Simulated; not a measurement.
# Quasiparticle gap of GeH/GeH (chair bilayer)

How far does one-shot GW move the PBEsol gap of GeH/GeH (chair bilayer)?

Main program and level: unnamed code; PBEsol, then G0W0 on it, plane waves, PAW.

### 1. The structure

The cell holds 8 atoms: 4 Ge and 4 H. Its edges and angles: a = 3.998 Å, b = 3.998 Å, c = 40.000 Å, α = 90.0°, β = 90.0°, γ = 120.0°. Regions: layer 1 (GeH), 4 atoms (2 Ge and 2 H); layer 2 (GeH), 4 atoms (2 Ge and 2 H). Vacuum lies along c.

As a file:

```cif
data_structure
_symmetry_space_group_name_H-M 'P 1'
_symmetry_Int_Tables_number 1
_cell_length_a 3.9984
_cell_length_b 3.9984
_cell_length_c 40.0000
_cell_angle_alpha 90.000
_cell_angle_beta 90.000
_cell_angle_gamma 120.000
_cell_volume 553.82
loop_
_atom_site_label
_atom_site_type_symbol
_atom_site_fract_x
_atom_site_fract_y
_atom_site_fract_z
_atom_site_occupancy
Ge1 Ge 0.33333 0.66667 0.45204 1
Ge2 Ge 0.66667 0.33333 0.43375 1
H3 H 0.33333 0.66667 0.49065 1
H4 H 0.66667 0.33333 0.39509 1
Ge5 Ge 0.33333 0.66667 0.56625 1
Ge6 Ge 0.66667 0.33333 0.54796 1
H7 H 0.33333 0.66667 0.60491 1
H8 H 0.66667 0.33333 0.50935 1
```

The structure was relaxed with PBEsol-D3(BJ). The runs that relaxed it are not among those shown. The Coulomb interaction is cut off across the vacuum.

### 2. Bands along the symmetry lines

The cheap functional maps the bands first; the places of the edges decide which points the dearer methods must see.

This step: DFT, PBEsol, plane waves, PAW; PAW set soft_1.

Input file input.yaml:

```yaml
crystal:
  lattice:
    - [3.998435107, 0.0, 0.0]
    - [-1.9992175535, 3.462746378, 0.0]
    - [0.0, 0.0, 40.0]
  atoms:
    - { symbol: Ge, position: [0.3333333333, 0.6666666667, 0.4520411675] }
    - { symbol: Ge, position: [0.6666666667, 0.3333333333, 0.4337475179] }
    - { symbol: H, position: [0.3333333333, 0.6666666667, 0.4906471677] }
    - { symbol: H, position: [0.6666666667, 0.3333333333, 0.3950850362] }
    - { symbol: Ge, position: [0.3333333333, 0.6666666667, 0.5662524821] }
    - { symbol: Ge, position: [0.6666666667, 0.3333333333, 0.5479588325] }
    - { symbol: H, position: [0.3333333333, 0.6666666667, 0.6049149638] }
    - { symbol: H, position: [0.6666666667, 0.3333333333, 0.5093528323] }
  periodic: [true, true, false]
kpoints:
  mp_grid: { grid: [6, 6, 1] }
  band_path:
    path:
      - [0, 0, 0]
      - [0.5, 0, 0]
      - [0.3333333333333, 0.3333333333333, 0]
      - [0, 0, 0]
    npoints: 10
hamiltonian:
  xc: pbesol
  pseudopotentials: { kind: paw, paw: { folder: soft_1 }, xc_functional: pbe }
scf:
  occupations: { method: fermi_dirac, width: 0.02 }
  n_extra_bands: 6
output:
  eigenvalues: true
  write_density: true
  write_potential: true
  elf: true
  volumetric_format: npy
```

Launch:

```
dft run input.yaml --threads 4 --pin off --max-ram 17510MiB --backend cpu --events-out ev --progress --plain --runs-dir out
```

Numbers of over 12 decimals in the logs are rounded to 6 here.

What it wrote:

```text
scf.n_extra_bands = 6 over 30 filled bands (N_el = 60.0): the run solves 36 bands
Engine: dft, aarch64-unknown-linux-gnu
Pseudopotentials: kind: paw
Pseudopotential: Ge, paw, valence charge 14, recommended cutoff 420 eV (normal), soft_1/Ge.paw
Pseudopotential: H, paw, valence charge 1, recommended cutoff 420 eV (normal), soft_1/H.paw
Functional definition: PBEsol
  exchange = pbesol_x
  correlation = pbesol_c
Crystal: 8 atoms, lattice volume = 553.823 Å³
Basis set: ecut = 420 eV, 10909 PW (Γ)
Bands: 36, of which v1, the nominal top of the filled ones, is band 30 counted from 1 (29 counted from 0)
Symmetry: 12 space group operations
Space group: P-3m1 (ITA 164), of the structure as read, at distance tolerance 8.2e-5 Å
k-points: 7 of 36
Non-local potential: Ge, projectors of the file, l = 0: 2, l = 1: 2, l = 2: 3, l = 3: 1
Non-local potential: H, projectors of the file, l = 0: 2, l = 1: 1
PAW form: soft (Blöchl's): semilocal exchange-correlation on the pseudo side does not see the compensation charge
PAW frozen core: Ge, regenerated for the run's functional, and the local potential with it (the file was generated under x = pbe(κ = 0.804, μ = 0.219515), c = pbe(β = 0.066725))
PAW one-centre angular grid: Ge, 590 points (default); XC on 64 Gauss nodes
PAW one-centre angular grid: H, 110 points (default); XC on 64 Gauss nodes
Initial density: superposition of atomic densities (neutral atoms: chi_scale 0, normalization atom)
Initial wavefunctions: pseudopotential atomic-orbital guess
Functional: x = pbesol(κ = 0.804, μ = 0.123457), c = pbesol(β = 0.046)
SCF iter   1: F=—  HF=-17076.503234 eV  |F-HF|=—  |Δ(HF+E_count)|=         —  Δρ=2.63e-2  dr2=3.21e0  ethr=3.10e-3  ⟨swp⟩=11.0  Hψ=1323  notcnv=0
preconditioner: auto → Resta (q_TF=auto, 1.884 Å⁻¹)  ε∞=1.6  [insulator: Δε(μ)=1.161 eV  Ē_g=9.237 eV  σ=0.020 eV  W_gap=1.00  n_scr=64 (ndim 8)  ℏωp=7.1 eV  f_vac=0.736  D(μ)=0.00/eV (n_scr^D=0)  ε∞_Penn≈1.6  vacuum switching on, ρ_ref=6.2e-3 e/Å³]
SCF iter   2: F=—  HF=-17075.746285 eV  |F-HF|=—  |Δ(HF+E_count)|=   7.57e-1  Δρ=1.16e-2  dr2=6.57e-1  ethr=3.10e-3  ⟨swp⟩=3.0  Hψ=402  notcnv=0  defer=11
SCF iter   3: F=—  HF=-17075.607174 eV  |F-HF|=—  |Δ(HF+E_count)|=   1.39e-1  Δρ=2.30e-3  dr2=1.55e-1  ethr=1.10e-3  ⟨swp⟩=3.6  Hψ=400  notcnv=0  defer=11
SCF iter   4: F=—  HF=-17075.579942 eV  |F-HF|=—  |Δ(HF+E_count)|=   2.72e-2  Δρ=9.34e-4  dr2=9.46e-3  ethr=2.58e-4  ⟨swp⟩=4.6  Hψ=409  notcnv=0  defer=11
SCF iter   5: F=—  HF=-17075.580485 eV  |F-HF|=—  |Δ(HF+E_count)|=   5.43e-4  Δρ=3.17e-4  dr2=4.28e-4  ethr=1.58e-5  ⟨swp⟩=3.1  Hψ=424  notcnv=0  defer=11
SCF iter   6: F=—  HF=-17075.581059 eV  |F-HF|=—  |Δ(HF+E_count)|=   5.73e-4  Δρ=5.11e-5  dr2=1.51e-5  ethr=7.14e-7  ⟨swp⟩=3.0  Hψ=500  notcnv=0  defer=11
SCF iter   7: F=—  HF=-17075.581095 eV  |F-HF|=—  |Δ(HF+E_count)|=   3.67e-5  Δρ=1.49e-5  dr2=1.33e-6  ethr=2.52e-8  ⟨swp⟩=2.4  Hψ=469  notcnv=0  defer=11
SCF iter   8: F=—  HF=-17075.581097 eV  |F-HF|=—  |Δ(HF+E_count)|=   2.07e-6  Δρ=4.36e-6  dr2=1.02e-7  ethr=2.21e-9  ⟨swp⟩=2.9  Hψ=494  notcnv=0  defer=11
SCF iter   9: F=-17075.581098 eV  HF=-17075.581098 eV  |F-HF|=1.62e-9  |Δ(HF+E_count)|=   3.28e-7  Δρ=1.23e-6  dr2=9.25e-9  ethr=1.67e-10  ⟨swp⟩=15.1  Hψ=1197  notcnv=0
SCF 1 converged in 9 iterations: F = -17075.581098 eV  dr2 = 9.25e-9
  greatest PAW one-centre occupation: 0.998 electrons in one spin orbital (limit 2), on the Ge atom at site 5 (counted from 0), in its partial waves of l = 2
NSCF: frozen V_eff on 31 k-points
WARN: The output density's exchange-correlation potential varies sharply where the density is thin. Do not read a vacuum level from v_tot or v_xc, or from such a field of the output density. On a cell that repeats whose density bears no net charge and no dipole along the vacuum's axis use v_es (v_loc + v_h of the components); under efield.dipole_correction with no amplitude use v_es + v_field, which holds any externa [...]
SCF converged after 9 iterations
Free energy (F): -17075.581098 eV
Harris-Foulkes:  -17075.581098 eV  (|F-HF|=1.62e-9)
Internal energy: -17075.581098 eV  (E = F + TS)
E sigma→0 (E₀):  -17075.581098 eV
Fermi energy:    -4.263639 eV
--- Per-component energies (eV) ---
  E_band       = -1346.298835
  E_kinetic    = 423.028710
  E_local      = -180569.984180  (includes V_loc(G=0)·N_el)
  E_nonlocal   = 884.069104
  E_hartree    = 89698.847739
  E_xc         = -317.310974
  E_vxc        = -303.562640  (∫ρ·V_xc dr)
  E_paw        = -7896.252835  (= ΣΔE_a)
  E_vpaw       = -1177.550695  (= ΣTr[D̂ρ^β])
  E_aug_tail   = -0.003546  (compensation charges beyond the density's cutoff)
  E_ewald      = 80698.353133
  E_core_change = 3.671751  (= ΣΔE_core)
  E_smearing   = -0.000000  (= −TS)
  E_closure    = 0.000000  (closes the sum)
  Σ components = -17075.581098   (vs F -17075.581098, Δ=0.00e0)
--- Band table (eV; the first three rows and the last of 7) ---
  k-point 0: bands = [... 26 lower, -4.9132, -4.9132, -4.8228, -4.8228, -3.7185, -3.4422, -1.0753 (-1.0753°), -0.7330, ... 2 higher]
  k-point 1: bands = [... 26 lower, -6.9195, -6.3598, -5.4642, -5.3655, -2.4459, -2.2617, -1.1372 (-1.1372°), -0.6071 (-0.6071°), ... 2 higher]
  k-point 2: bands = [... 26 lower, -7.4837, -7.2334, -6.2175, -6.1126, -2.9602, -2.6126, -1.1328, -0.5833 (-0.5833°), ... 2 higher]
  k-point 6: bands = [... 26 lower, -8.3676, -8.2257, -7.5710, -7.5710, -1.3532, -0.9189, -0.9189, -0.0070, ... 2 higher]
  ° read free of the cell's end (the report's vacuum.weakly_bound_levels)
```

Wall time 7.6 s (4 threads of Arm Neoverse V1, shared host); peak memory 0.93 GiB.

This step gave:

| Item | Value |
| --- | --- |
| filled bands | 30 |
| gap | 1.104 eV |
| valence top at | Γ |
| conduction bottom at | Γ |
| least direct gap | 1.104 eV |
| cell height | 40.00 Å |
| thickness between outer atoms | 8.393 Å |
| ionisation potential (top face) | 4.823 eV |
| electron affinity (top face) | 3.719 eV |

The gap is direct, at Γ.

The electronic bands at the labelled points (eV, zero at the top of the highest nominally filled band):

| point | band 27 | band 28 | band 29 | band 30 | band 31 | band 32 | band 33 | band 34 |
| --- | --- | --- | --- | --- | --- | --- | --- | --- |
| Γ | -0.09 | -0.09 | 0.00 | 0.00 | 1.10 | 1.38 | 3.75 | 4.09 |
| halfway | -2.58 | -2.02 | -1.05 | -0.95 | 2.12 | 2.44 | 3.73 | 4.54 |
| M | -3.02 | -2.62 | -1.69 | -1.58 | 1.78 | 1.88 | 3.56 | 3.89 |
| halfway | -3.18 | -2.69 | -2.57 | -2.52 | 3.30 | 3.43 | 3.94 | 4.01 |
| K | -3.54 | -3.40 | -2.75 | -2.75 | 3.47 | 3.90 | 3.90 | 4.82 |
| halfway | -2.61 | -2.25 | -1.77 | -1.61 | 3.65 | 3.72 | 3.73 | 3.87 |
| Γ | -0.09 | -0.09 | 0.00 | 0.00 | 1.10 | 1.38 | 3.75 | 4.09 |

Electrostatic potential energy in the ca plane at fractional y = 0.333, with atoms of Ge and H within 0.2 Å of it. With pseudopotentials it is smooth inside the atoms' cores, unlike the true potential.

Values in eV, 6 rows by 16 columns, each cell a mean:
```
  0   0   0   0   0   0   0  -2 -12 -13  -2  -1  -4 -16  -7  -1
  0   0   0   0   0   0  -1 -17 -22 -23  -4  -8 -19 -24 -16  -1
  0   0   0   0   0   0  -1 -11 -21 -23  -3  -5 -14 -25 -14  -1
  0   0   0   0   0   0   0  -1  -7  -9  -2  -1  -2 -10  -5  -1
  0   0   0   0   0   0   0   0  -2  -6  -4  -1  -1  -3  -6  -2
  0   0   0   0   0   0   0   0  -2  -5  -3  -1  -1  -4  -5  -2
```
Columns run along c (16.0 Å, from fractional 0.21 to 0.61 of the cell; values clipped at the 3rd and 97th percentile), rows up along a (4.0 Å). Atoms in or near the plane, at fractional coordinates: Ge at (0.43, 0.67), H at (0.40, 0.67), Ge at (0.55, 0.67), H at (0.51, 0.67).

ELF in the ca plane at fractional y = 0.333, with atoms of Ge and H within 0.2 Å of it. It is the smooth field of the valence electrons, not physical close to the nuclei.

Ten even steps from '0' (0.00 × 1e-1) to '9' (9.99 × 1e-1), each cell a mean:
```
00000000000000013678753456653100244345665210
00000000000000148999995333453004897433454200
00000000000000379999996222343017998412244200
00000000000000379999996222343018998412144200
00000000000000158999996323453004998432354200
00000000000000014788864445653100354445665210
00000000000000000122212356653110001246654222
00000000000000000000000245433232000134543334
00000000000000000000000244433232000134443335
00000000000000000011111356643110001246654222
```
Columns run along c (16.0 Å, from fractional 0.21 to 0.61 of the cell), rows up along a (4.0 Å). Atoms in or near the plane, at fractional coordinates: Ge at (0.43, 0.67), H at (0.40, 0.67), Ge at (0.55, 0.67), H at (0.51, 0.67).

### 3. G0W0 on the 6×6×1 mesh

Now the one-shot GW correction: screening in the RPA, then the self-energy of the levels asked for. This step takes PAW set soft_1 files.

This step: G0W0 on PBEsol, plane waves, PAW; PAW set soft_1.

input.yaml, the sections that differ from step 2:

```yaml
kpoints:
  mp_grid: { grid: [6, 6, 1] }
scf:
  occupations: { method: fixed }
  convergence: { dr2_threshold: 1.0e-10 }
gw:
  n_empty_bands: 512
  ecut_chi: 55.0
  qp_bands: [v2, c2]
  qp_kpoints: band_edges
  screening: { model: contour_deformation }
# crystal, hamiltonian: as in step 2
# output: removed
```

What it wrote:

```text
[...]
Crystal: 8 atoms, lattice volume = 553.823 Å³
Basis set: ecut = 420 eV, 10909 PW (Γ)
Bands: 38, of which v1, the nominal top of the filled ones, is band 30 counted from 1 (29 counted from 0)
Symmetry: 12 space group operations
[...]
k-points: 7 of 36
[...]
SCF iter   1: F=—  HF=-17076.499438 eV  |F-HF|=—  |Δ(HF+E_count)|=         —  Δρ=2.62e-2  dr2=3.19e0  ethr=3.10e-3  ⟨swp⟩=6.4  Hψ=1028  notcnv=0  defer=38
[...]
SCF iter  11: F=-17075.581098 eV  HF=-17075.581098 eV  |F-HF|=4.51e-10  |Δ(HF+E_count)|=  5.13e-10  Δρ=1.16e-7  dr2=8.87e-11  ethr=1.00e-12  ⟨swp⟩=16.6  Hψ=1823  notcnv=0
SCF 1 converged in 11 iterations: F = -17075.581098 eV  dr2 = 8.87e-11
[...]
NSCF: frozen V_eff on 7 k-points
G₀W₀ screening: q 1/7
[... further progress lines ...]
SCF converged after 11 iterations
Free energy (F): -17075.581098 eV
[...]
Internal energy: -17075.581098 eV  (E = F + TS)
E sigma→0 (E₀):  -17075.581098 eV
Fermi energy:    -4.822879 eV
[...]
--- Band table (eV; the first three rows and the last of 7) ---
  k-point 0: bands = [... 26 lower, -4.9133, -4.9133, -4.8229, -4.8229, -3.7185, -3.4422, -1.0754 (-1.0754°), -0.7330, ... 4 higher]
  k-point 1: bands = [... 26 lower, -6.9195, -6.3598, -5.4642, -5.3655, -2.4459, -2.2617, -1.1372 (-1.1372°), -0.6071 (-0.6071°), ... 4 higher]
  k-point 2: bands = [... 26 lower, -7.4837, -7.2334, -6.2176, -6.1126, -2.9602, -2.6127, -1.1328, -0.5833 (-0.5833°), ... 4 higher]
  k-point 6: bands = [... 26 lower, -8.3676, -8.2257, -7.5710, -7.5710, -1.3531, -0.9190, -0.9190, -0.0070, ... 4 higher]
  ° read free of the cell's end (the report's vacuum.weakly_bound_levels)
--- G₀W₀: contour deformation, 6 samples at zero and on the imaginary axis and 2 off it, 36 q-points, 512 empty bands' worth ---
  eigenvalues of the whole cell's RPA ε∞ on this k-mesh (on a slab, of 1 + 4πα/V) = 1.1787, 5.7832, 5.7832; static W/v taken at q = 0 is 0.378223
  bands read: the sum over 542 bands ends inside a degenerate multiplet in 1 slot, whose members it reads at an even weight; the widest, k=0: bands 542 to 543 (counted from 1) at 1/2 each
  gw.qp_kpoints: band_edges: 4 of 7 stored k-points solved, in 1 pass; an edge of the gap read off the rows below is read off those points alone
    valence top: of the k-points left out ik 4 came nearest to being solved in a further pass, in band 30 (counted from 1, as in the quasiparticle table): it holds the edge there only if its correction is more favourable than any solved in that band by at least 1.611 eV; those differ by 0.105 eV
    conduction bottom: of the k-points left out ik 5 came nearest to being solved in a further pass, in band 31 (counted from 1, as in the quasiparticle table): it holds the edge there only if its correction is more favourable than any solved in that band by at least 1.912 eV; those differ by 0.266 eV
    ik  band        ε_KS         Σx   Σc(E_QP)       V_xc       Z   E_QP_lin       E_QP  E_QP is
     0    29     -4.8229   -15.5125     1.0505   -14.2101  0.7185    -5.0787    -5.0747  root
     0    30     -4.8229   -15.5125     1.0505   -14.2101  0.7185    -5.0787    -5.0747  root
     0    31     -3.7185   -10.8758    -3.1236   -14.7375  0.7276    -2.9270    -2.9805  root
     0    32     -3.4422   -10.0760    -3.0885   -13.7772  0.7224    -2.7957    -2.8295  root
     1    29     -5.4642   -15.1804     1.2318   -13.6497  0.7122    -5.7690    -5.7631  root
     1    30     -5.3655   -15.2847     1.2038   -13.7934  0.7138    -5.6581    -5.6529  root
     1    31     -2.4459    -8.7974    -3.4293   -12.8006  0.7217    -1.8460    -1.8721  root
     1    32     -2.2617    -9.0036    -3.4634   -13.0643  0.7189    -1.6324    -1.6644  root
     2    29     -6.2176   -15.1222     1.5454   -13.2272  0.7041    -6.5757    -6.5672  root
     2    30     -6.1126   -15.2327     1.5173   -13.3763  0.7063    -6.4596    -6.4518  root
     2    31     -2.9602    -7.7723    -3.3673   -11.6238  0.7288    -2.4592    -2.4760  root
     2    32     -2.6127    -8.1918    -3.4758   -12.1834  0.7204    -2.0730    -2.0969  root
     3    29     -6.5095   -15.1286     1.6732   -13.0884  0.7017    -6.8865    -6.8764  root
     3    30     -6.4030   -15.2391     1.6441   -13.2379  0.7035    -6.7690    -6.7601  root
     3    31     -3.0403    -7.8978    -3.3458   -11.7155  0.7276    -2.5524    -2.5686  root
     3    32     -2.9389    -8.0696    -3.4149   -11.9886  0.7247    -2.4152    -2.4348  root
```

The job ended after 5.3 min (4 threads; peak memory 4.4 GiB).

This step gave:

| Property | Result |
| --- | --- |
| bands summed | 542 |
| plane waves in the screening matrix | 559 |
| q-points in the mesh | 36 |
| G0W0 gap on the mesh | 2.094 eV |
| k of the valence top | 0, 0, 0 |
| k of the conduction bottom | 0, 0, 0 |
| starting gap on the mesh | 1.104 eV |
| Z at the valence top | 0.7185 |
| Z at the conduction bottom | 0.7276 |
| least direct G0W0 gap on the computed points | 2.094 eV |

The gap on the mesh goes from 1.10 eV to 2.09 eV, a correction of +0.99 eV. Between the two edge states, bare exchange in place of the xc potential would open the gap by 5.16 eV, and correlation takes back 4.17 eV.

Limits: finite bands, cutoff and mesh; coarse mesh for a sheet; no spin-orbit coupling. v1 is the top filled band, c1 the lowest empty one. Levels before and after the correction, in eV, zero at the valence-band top of each column:

|  | conduction bottom | valence top |
| --- | --- | --- |
| Kohn-Sham | 1.10 | 0.00 |
| G0W0 | 2.09 | 0.00 |

|  | level | occupation | energy (eV) |
| --- | --- | --- | --- |
| Kohn-Sham | Γ v2-v1 | 2 | 0.000 |
| Kohn-Sham | Γ c1 | 0 | 1.104 |
| Kohn-Sham | Γ c2 | 0 | 1.381 |
| G0W0 | Γ v2-v1 | 2 | 0.000 |
| G0W0 | Γ c1 | 0 | 2.094 |
| G0W0 | Γ c2 | 0 | 2.245 |

[end of part 1 of 2]

[Paths, hosts, dates, memory and timing lines, banners, echoed tables and standing remarks are left out of the program output.]

[Logs are printed without paths, hosts, clocks, repeated set-up lines and the standing remarks that a program may print on its own settings, such as how far it seeks lower states.]

[Runs of the session that timed out or met a known fault of the program may be left out.]

[Cells called generated may have been cut or substituted from an entry of the Crystallography Open Database or the Materials Project.]

[Hosts, paths, dates, database ids (printed as entryN), source tags and the programs' standing remarks are cut or masked in the printed files.]
